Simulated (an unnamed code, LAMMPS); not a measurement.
# A ladder of settings on Li+ PF6- in gamma-butyrolactone and ethyl methyl carbonate and vinylene carbonate at 350 K (170 atoms), part 2 of 3

Aim: see how far forces, energy, pressure and gap of Li+ PF6- in gamma-butyrolactone and ethyl methyl carbonate and vinylene carbonate at 350 K (170 atoms) move when the settings change, and what each change costs. A setting counts as converged where the r.m.s. difference of forces stays under 1 % of the r.m.s. force.

unnamed code; Kohn-Sham DFT, PBE+D4, PAW (set soft_2), plane waves.

The cell: 49 C, 35 O, 78 H, 1 P, 6 F and 1 Li. The network of contacts between molecules at the start is that of the classical potential that made the cell. The density was typed from a rule of thumb and may lie off the real one at this temperature. Only the Γ point is sampled in the main run, in a cell whose shortest periodic width is 13 Å.

So far. Step 4 (K-mesh 2×2×2): Forces differ from the reference by 0.43 meV/Å r.m.s., 0.038 % of their size, well within a tolerance of 1 %. It took 71 s and 11 cycles; the reference's time can't be set against it, since the two runs asked for unlike analyses.

### Step 5. Own harder PAW set (1050 eV)

The potentials are swapped, which tests an error that a higher cutoff doesn't remove. Both sets freeze the same number of core electrons. Besides, the cutoff goes from 420 to 1050 eV.

This step: Kohn-Sham DFT, PBE+D4, PAW (dft set), plane waves (unnamed code).

Input file input.yaml:

```yaml
crystal:
  lattice:
    - [12.523, 0.0, 0.0]
    - [0.0, 12.523, 0.0]
    - [0.0, 0.0, 12.523]
  atoms:
    [... the 170 atom lines of step 3 ...]
kpoints:
  mp_grid: { grid: [1, 1, 1] }
hamiltonian:
  xc: pbe
  dispersion: d4
  pseudopotentials: { kind: paw, source: dft }
scf:
  occupations: { method: fixed }
output:
  forces: true
  stress: true
  populations: true
  dos:
    method: { smearing: { sigma: 0.08 } }
    de: 0.1
    projected: { site_lists: { C: [C], F: [F], H: [H], Li: [Li], O: [O] } }
  eigenvalues: true
```

Started as:

```sh
dft run input.yaml --threads 8 --pin off --max-ram 15872MiB --backend cpu --events-out ev --progress --plain --runs-dir out
```

Numbers of over 12 decimals in the logs are rounded to 6 here.

The log of the run:

```text
[...]
Crystal: 170 atoms, lattice volume = 1963.926 Å³
Basis set: ecut = 1050 eV, 151635 PW (Γ), exchange–correlation on 300×300×300 points (8 copies of the dense FFT grid, shifted against one another)
Bands: 437, of which v1, the nominal top of the filled ones, is band 267 counted from 1 (266 counted from 0)
Symmetry: 1 space group operations
[...]
k-points: 1
[...]
SCF iter   1: F=—  HF=-39312.914558 eV  |F-HF|=—  |Δ(HF+E_count)|=         —  Δρ=1.18e-1  dr2=3.17e2  ethr=3.10e-3  ⟨swp⟩=5.0  Hψ=1803  notcnv=0  defer=168
[...]
SCF iter  13: F=—  HF=-39200.181897 eV  |F-HF|=—  |Δ(HF+E_count)|=   2.27e-7  Δρ=2.97e-6  dr2=1.55e-7  ethr=2.41e-10  ⟨swp⟩=2.0  Hψ=539  notcnv=0  defer=165
SCF iter  14: F=-39200.181897 eV  HF=-39200.181897 eV  |F-HF|=1.16e-9  |Δ(HF+E_count)|=   1.38e-8  Δρ=1.39e-6  dr2=3.16e-8  ethr=1.87e-11  ⟨swp⟩=24.0  Hψ=3985  notcnv=0
SCF 1 converged in 14 iterations: F = -39200.181897 eV  dr2 = 3.16e-8
[...]
SCF converged after 14 iterations
Free energy (F): -39200.181897 eV
[...]
Internal energy: -39200.181897 eV  (E = F + TS)
E sigma→0 (E₀):  -39200.181897 eV
Fermi energy:    -0.956701 eV
[...]
Σ components = -39200.181897   (vs F -39200.181897, Δ=0.00e0)
--- Forces (eV/Å), atoms counted from 1 ---
  atom   1  C     -0.25099811     0.29756282     0.06582567
  atom   2  C     -1.17196841     3.83234777    -0.55914177
  atom   3  O     -0.50063187    -1.16003017     1.12363418
  atom   4  C     -1.38278305     1.53077597     0.18613273
[...]
atom 170  Li    -0.09870157    -0.29234894    -0.15230882
  max |Σ_I F_I| component: 1.48e-4 eV/Å
--- Stress (GPa, compression-positive) ---
        1.641712      -0.431954      -0.993353
       -0.431954       2.016671      -0.473836
       -0.993353      -0.473836       1.697704
  P = ⅓ Tr σ = 1.7854 GPa (17.854 kbar)
--- Band table (eV) ---
[...]
--- Löwdin populations: 170 sites ---
  site symbol       q [e]
     0      C      4.4578
     1      C      4.0069
     2      O      6.2956
[...]
169     Li      2.2446
  spilling = 0.013257 (of n_electrons = 534.000000)
```

It took 28 s on 8 threads of AMD EPYC 9R45, shared host; peak memory 10 GiB; 3.5 min of CPU time.

Keys that differ from the reference: hamiltonian.pseudopotentials.kind = "paw" and hamiltonian.pseudopotentials.source = "dft".

Forces differ from the reference by 12 meV/Å r.m.s., 1.1 % of their size; the pressure by +0.023 GPa. It took 28 s and 14 cycles; the reference's time can't be set against it, since the two runs asked for unlike analyses.

### Step 6. Dispersion off

The dispersion term is taken out, to show its share in the forces. Such a term doesn't depend on the density, so the levels stay.

This step: Kohn-Sham DFT, PBE, PAW (set soft_2), plane waves (unnamed code).

input.yaml: that of step 5 with these lines changed.

```diff
@@ -11,4 +11,2 @@
   xc: pbe
-  dispersion: d4
-  pseudopotentials: { kind: paw, source: dft }
 scf:
@@ -20,3 +18,3 @@
   dos:
-    method: { smearing: { sigma: 0.08 } }
+    method: { smearing: { sigma: 0.15 } }
     de: 0.1
```

The log of the run:

```text
[...]
Crystal: 170 atoms, lattice volume = 1963.926 Å³
Basis set: ecut = 420 eV, 38401 PW (Γ), exchange–correlation on 180×180×180 points (8 copies of the dense FFT grid, shifted against one another)
Bands: 437, of which v1, the nominal top of the filled ones, is band 267 counted from 1 (266 counted from 0)
Symmetry: 1 space group operations
[...]
k-points: 1
[...]
SCF iter   1: F=—  HF=-39191.966584 eV  |F-HF|=—  |Δ(HF+E_count)|=         —  Δρ=5.77e-3  dr2=9.21e-1  ethr=1.77e-3  ⟨swp⟩=5.0  Hψ=1542  notcnv=0  defer=167
[...]
SCF iter  10: F=—  HF=-39191.718348 eV  |F-HF|=—  |Δ(HF+E_count)|=   1.19e-7  Δρ=3.65e-6  dr2=2.46e-7  ethr=2.37e-10  ⟨swp⟩=3.0  Hψ=548  notcnv=0  defer=166
SCF iter  11: F=-39191.718348 eV  HF=-39191.718348 eV  |F-HF|=5.38e-9  |Δ(HF+E_count)|=   5.65e-9  Δρ=1.36e-6  dr2=3.65e-8  ethr=1.87e-11  ⟨swp⟩=25.0  Hψ=3774  notcnv=0
SCF 1 converged in 11 iterations: F = -39191.718348 eV  dr2 = 3.65e-8
[...]
SCF converged after 11 iterations
Free energy (F): -39191.718348 eV
[...]
Internal energy: -39191.718348 eV  (E = F + TS)
E sigma→0 (E₀):  -39191.718348 eV
Fermi energy:    -0.954975 eV
[...]
Σ components = -39191.718348   (vs F -39191.718348, Δ=0.00e0)
--- Forces (eV/Å), atoms counted from 1 ---
  atom   1  C     -0.26156928     0.29919533     0.06037187
  atom   2  C     -1.15277167     3.83675104    -0.56397874
  atom   3  O     -0.53220292    -1.16086545     1.11130050
  atom   4  C     -1.35957247     1.52093131     0.17702328
[...]
atom 170  Li    -0.06938390    -0.28289233    -0.13613313
  max |Σ_I F_I| component: 6.41e-5 eV/Å
--- Stress (GPa, compression-positive) ---
        2.273113      -0.430914      -0.977024
       -0.430914       2.644288      -0.482752
       -0.977023      -0.482752       2.259200
  P = ⅓ Tr σ = 2.3922 GPa (23.922 kbar)
--- Band table (eV) ---
[...]
--- Löwdin populations: 170 sites ---
  site symbol       q [e]
     0      C      4.4780
     1      C      4.0236
     2      O      6.2843
[...]
169     Li      2.2428
  spilling = 0.013196 (of n_electrons = 534.000000)
```

Wall time 7.2 s (8 threads); peak memory 2.9 GiB; 52 s of CPU time.

Forces differ from the reference by 8.1 meV/Å r.m.s., 0.71 % of their size; the pressure by +0.63 GPa.

### Step 7. Functional BLYP+D4

BLYP pairs Becke exchange with LYP correlation, a common choice for molecules and liquids; it tends to underbind solids. Besides, the parameters of the dispersion term change with the functional.

This step: Kohn-Sham DFT, BLYP+D4, PAW (set soft_2), plane waves (unnamed code).

input.yaml: that of step 6 with these lines changed.

```diff
@@ -10,3 +10,4 @@
 hamiltonian:
-  xc: pbe
+  xc: blyp
+  dispersion: d4
 scf:
@@ -18,3 +19,3 @@
   dos:
-    method: { smearing: { sigma: 0.15 } }
+    method: { smearing: { sigma: 0.1 } }
     de: 0.1
```

The log of the run:

```text
[...]
Crystal: 170 atoms, lattice volume = 1963.926 Å³
Basis set: ecut = 420 eV, 38401 PW (Γ), exchange–correlation on 180×180×180 points (8 copies of the dense FFT grid, shifted against one another)
Bands: 437, of which v1, the nominal top of the filled ones, is band 267 counted from 1 (266 counted from 0)
Symmetry: 1 space group operations
[...]
k-points: 1
[...]
SCF iter   1: F=—  HF=-39331.866124 eV  |F-HF|=—  |Δ(HF+E_count)|=         —  Δρ=1.10e-2  dr2=1.94e0  ethr=1.77e-3  ⟨swp⟩=5.0  Hψ=1520  notcnv=0  defer=166
[...]
SCF iter  10: F=—  HF=-39331.966659 eV  |F-HF|=—  |Δ(HF+E_count)|=   2.34e-6  Δρ=6.09e-6  dr2=7.09e-7  ethr=5.95e-10  ⟨swp⟩=3.0  Hψ=567  notcnv=0  defer=165
SCF iter  11: F=-39331.966659 eV  HF=-39331.966659 eV  |F-HF|=6.31e-8  |Δ(HF+E_count)|=   3.53e-7  Δρ=1.73e-6  dr2=6.54e-8  ethr=1.87e-11  ⟨swp⟩=21.0  Hψ=4241  notcnv=0
WARN: dispersion: an atom stands within reach of a switch of its C6 between two reference coordination numbers of its element: through that C6 alone, e_disp changes by 0.025 eV or more while the distances to its neighbours run over a stretch of 0.05 Å that contains this geometry (sites counted from 0 in the run's list of atoms or, [...]
SCF 1 converged in 11 iterations: F = -39331.966659 eV  dr2 = 6.54e-8
[...]
SCF converged after 11 iterations
Free energy (F): -39331.966659 eV
[...]
Internal energy: -39331.966659 eV  (E = F + TS)
E sigma→0 (E₀):  -39331.966659 eV
Fermi energy:    -0.758309 eV
[...]
Σ components = -39331.966659   (vs F -39331.966659, Δ=0.00e0)
--- Forces (eV/Å), atoms counted from 1 ---
  atom   1  C     -0.14155039     0.19765247    -0.09142992
  atom   2  C     -1.54852159     3.85354365    -0.66619369
  atom   3  O     -0.34069769    -1.15870355     1.12305343
  atom   4  C     -1.31223042     1.48912095     0.18111811
[...]
atom 170  Li    -0.13833156    -0.29520964    -0.16155415
  max |Σ_I F_I| component: 1.32e-4 eV/Å
--- Stress (GPa, compression-positive) ---
        1.735538      -0.543747      -1.085528
       -0.543746       2.221491      -0.420547
       -1.085529      -0.420546       2.246820
  P = ⅓ Tr σ = 2.0679 GPa (20.679 kbar)
--- Band table (eV) ---
[...]
--- Löwdin populations: 170 sites ---
  site symbol       q [e]
     0      C      4.4534
     1      C      4.0038
     2      O      6.2931
[...]
169     Li      2.2457
  spilling = 0.013451 (of n_electrons = 534.000000)
```

Elapsed: 8.3 s, on 8 threads; peak memory 2.9 GiB.

The program notes that the dispersion model switches parameters near this geometry.

Forces differ from the reference by 139 meV/Å r.m.s., 12 % of their size; the pressure by +0.31 GPa and the gap by -0.042 eV. The program warns that the dispersion model switches parameters near this geometry, so part of the change in forces and pressure may be an artefact.

### Step 8. Cutoff 500 eV

The basis is enlarged, to see how much basis error the reference still holds. It goes from 420 to 500 eV.

This step: Kohn-Sham DFT, PBE+D4, PAW (set soft_2), plane waves (unnamed code).

input.yaml, the sections that differ from step 7:

```yaml
hamiltonian:
  xc: pbe
  dispersion: d4
output:
  forces: true
  stress: true
  populations: intrinsic
  dos:
    method: { smearing: { sigma: 0.08 } }
    de: 0.1
    projected: { site_lists: { C: [C], F: [F], H: [H], Li: [Li], O: [O] } }
  eigenvalues: true
basis:
  ecutwfc: "500 eV"
# crystal, kpoints, scf: as in step 7
```

The log of the run:

```text
[...]
Crystal: 170 atoms, lattice volume = 1963.926 Å³
Basis set: ecut = 500 eV, 49941 PW (Γ), exchange–correlation on 192×192×192 points (8 copies of the dense FFT grid, shifted against one another)
Bands: 437, of which v1, the nominal top of the filled ones, is band 267 counted from 1 (266 counted from 0)
Symmetry: 1 space group operations
[...]
k-points: 1
[...]
SCF iter   1: F=—  HF=-39200.496933 eV  |F-HF|=—  |Δ(HF+E_count)|=         —  Δρ=5.86e-3  dr2=9.26e-1  ethr=1.77e-3  ⟨swp⟩=6.0  Hψ=1543  notcnv=0  defer=167
[...]
SCF iter  10: F=—  HF=-39200.246155 eV  |F-HF|=—  |Δ(HF+E_count)|=   1.29e-7  Δρ=3.59e-6  dr2=2.39e-7  ethr=2.35e-10  ⟨swp⟩=2.0  Hψ=537  notcnv=0  defer=166
SCF iter  11: F=-39200.246155 eV  HF=-39200.246155 eV  |F-HF|=4.98e-9  |Δ(HF+E_count)|=   5.54e-9  Δρ=1.34e-6  dr2=3.53e-8  ethr=1.87e-11  ⟨swp⟩=23.0  Hψ=3636  notcnv=0
SCF 1 converged in 11 iterations: F = -39200.246155 eV  dr2 = 3.53e-8
[...]
SCF converged after 11 iterations
Free energy (F): -39200.246155 eV
[...]
Internal energy: -39200.246155 eV  (E = F + TS)
E sigma→0 (E₀):  -39200.246155 eV
Fermi energy:    -0.955060 eV
[...]
Σ components = -39200.246155   (vs F -39200.246155, Δ=0.00e0)
--- Forces (eV/Å), atoms counted from 1 ---
  atom   1  C     -0.25993104     0.29733941     0.06446726
  atom   2  C     -1.15957874     3.83839759    -0.54713079
  atom   3  O     -0.51543897    -1.15805041     1.12446965
  atom   4  C     -1.35723892     1.52145343     0.17985992
[...]
atom 170  Li    -0.09956499    -0.29073583    -0.15241877
  max |Σ_I F_I| component: 6.35e-5 eV/Å
--- Stress (GPa, compression-positive) ---
        1.618335      -0.434250      -0.988906
       -0.434250       1.981488      -0.476638
       -0.988906      -0.476638       1.651594
  P = ⅓ Tr σ = 1.7505 GPa (17.505 kbar)
--- Band table (eV) ---
[...]
--- intrinsic populations: 170 sites ---
  site symbol       q [e]
     0      C      4.5640
     1      C      4.0894
     2      O      6.3393
[...]
169     Li      2.2443
  spilling = 0.000000 (of n_electrons = 534.000000)
```

Run time: 9.5 s. Hardware: 8 threads; peak memory 3.5 GiB; 69 s of CPU time.

Forces differ from the reference by 4.3 meV/Å r.m.s., 0.38 % of their size, within a tolerance of 1 %; the energy by -3.1 meV/atom.

### Step 9. Functional r2SCAN+D4 (500 eV)

The meta-GGA r2SCAN uses the kinetic energy density as well as the density and its gradient. Besides, the parameters of the dispersion term change with the functional and the cutoff goes from 420 to 500 eV.

This step: Kohn-Sham DFT, r2SCAN+D4, PAW (set soft_2), plane waves (unnamed code).

input.yaml, the sections that differ from step 8:

```yaml
hamiltonian:
  xc: r2scan
  dispersion: d4
output:
  forces: true
  stress: true
  populations: true
  dos:
    method: { smearing: { sigma: 0.15 } }
    de: 0.1
    projected: { site_lists: { C: [C], F: [F], H: [H], Li: [Li], O: [O] } }
  eigenvalues: true
# crystal, kpoints, scf: as in step 8
# basis: removed
```

The log of the run:

```text
[...]
Crystal: 170 atoms, lattice volume = 1963.926 Å³
Basis set: ecut = 500 eV, 49941 PW (Γ), exchange–correlation on 384×384×384 points (64 copies of the dense FFT grid, shifted against one another)
Bands: 437, of which v1, the nominal top of the filled ones, is band 267 counted from 1 (266 counted from 0)
Symmetry: 1 space group operations
[...]
k-points: 1
[...]
SCF iter   1: F=—  HF=-39286.924617 eV  |F-HF|=—  |Δ(HF+E_count)|=         —  Δρ=9.00e-3  dr2=1.83e0  dr2_τ=1.48e1  ethr=1.77e-3  ⟨swp⟩=4.0  Hψ=1674  notcnv=0  defer=168
[...]
SCF iter  10: F=—  HF=-39285.576087 eV  |F-HF|=—  |Δ(HF+E_count)|=   3.94e-6  Δρ=3.87e-6  dr2=3.27e-7  dr2_τ=3.82e-8  ethr=3.65e-10  ⟨swp⟩=2.0  Hψ=684  notcnv=0  defer=164
SCF iter  11: F=-39285.576088 eV  HF=-39285.576088 eV  |F-HF|=9.92e-8  |Δ(HF+E_count)|=   6.55e-7  Δρ=1.58e-6  dr2=5.72e-8  dr2_τ=6.64e-9  ethr=1.87e-11  ⟨swp⟩=24.0  Hψ=3626  notcnv=0
SCF 1 converged in 11 iterations: F = -39285.576088 eV  dr2 = 5.72e-8
[...]
SCF converged after 11 iterations
Free energy (F): -39285.576088 eV
[...]
Internal energy: -39285.576088 eV  (E = F + TS)
E sigma→0 (E₀):  -39285.576088 eV
Fermi energy:    -1.233811 eV
[...]
Σ components = -39285.576088   (vs F -39285.576088, Δ=0.00e0)
--- Forces (eV/Å), atoms counted from 1 ---
  atom   1  C     -0.11578759     0.26286537     0.08625082
  atom   2  C     -1.39396246     3.93837114    -0.61221235
  atom   3  O     -0.81282523    -1.15818974     1.47493549
  atom   4  C     -1.46915473     1.65225176     0.20476270
[...]
atom 170  Li    -0.07136817    -0.29418757    -0.13846891
  max |Σ_I F_I| component: 2.13e-4 eV/Å
--- Stress (GPa, compression-positive) ---
       -0.361971      -0.538011      -1.000628
       -0.538010       0.048789      -0.551950
       -1.000627      -0.551948      -0.403293
  P = ⅓ Tr σ = -0.2388 GPa (-2.388 kbar)
--- Band table (eV) ---
[...]
--- Löwdin populations: 170 sites ---
  site symbol       q [e]
     0      C      4.4718
     1      C      4.0037
     2      O      6.3073
[...]
169     Li      2.2341
  spilling = 0.013318 (of n_electrons = 534.000000)
```

Elapsed: 18 s, on 8 threads; peak memory 5.8 GiB; 2.2 min of CPU time.

Forces differ from the reference by 206 meV/Å r.m.s., 18 % of their size; the pressure by -2.0 GPa and the gap by +0.39 eV. It took 18 s and 11 cycles; the reference's time can't be set against it, since the two runs asked for unlike analyses.

### Step 10. The ladder side by side

Differences are against the plane-wave reference (Kohn-Sham DFT, PBE+D4, PAW (set soft_2), plane waves), whose r.m.s. force component is 1.14 eV/Å. Energies are set beside the reference only for runs with its functional, potentials and electron count. The program adds a Pulay correction for the finite basis to its stress, so pressure follows the cutoff otherwise than in a code without one. Times are for 8 threads of AMD EPYC 9R45, shared host. The reference's time includes ELF and grids, which some other runs skip.

```tsv
run	Δ force, r.m.s. (meV/Å)	share of r.m.s. force (%)	Δ energy (meV/atom)	Δ pressure (GPa)	Δ gap (eV)	cycles	time	host memory (GiB)
reference	-	-	-	-	-	11	9.2 s	2.9
k-mesh 2×2×2	0.433	0.0381	0.0057	-6.0e-4	-0.0011	11	71 s	12
own harder PAW set (1050 eV)	12.0	1.06	-	0.023	0.0022	14	28 s	10
dispersion off	8.08	0.711	-	0.630	0	11	7.2 s	2.9
functional BLYP+D4 ‡	139	12.2	-	0.306	-0.042	11	8.3 s	2.9
cutoff 500 eV	4.27	0.376	-3.08	-0.0119	1.0e-4	11	9.5 s	3.5
functional r2SCAN+D4 (500 eV)	206	18.1	-	-2.00	0.391	11	18 s	5.8
```

‡ The program warns that the dispersion model switches parameters near this geometry, so part of these differences may be an artefact.

(Part 2 of 3 ends here.)

[Logs are printed without paths, hosts, clocks, repeated set-up lines and the standing remarks that a program may print on its own settings, such as how far it seeks lower states.]

[Hosts, paths, dates, database ids (printed as entryN), source tags and the programs' standing remarks are cut or masked in the printed files.]
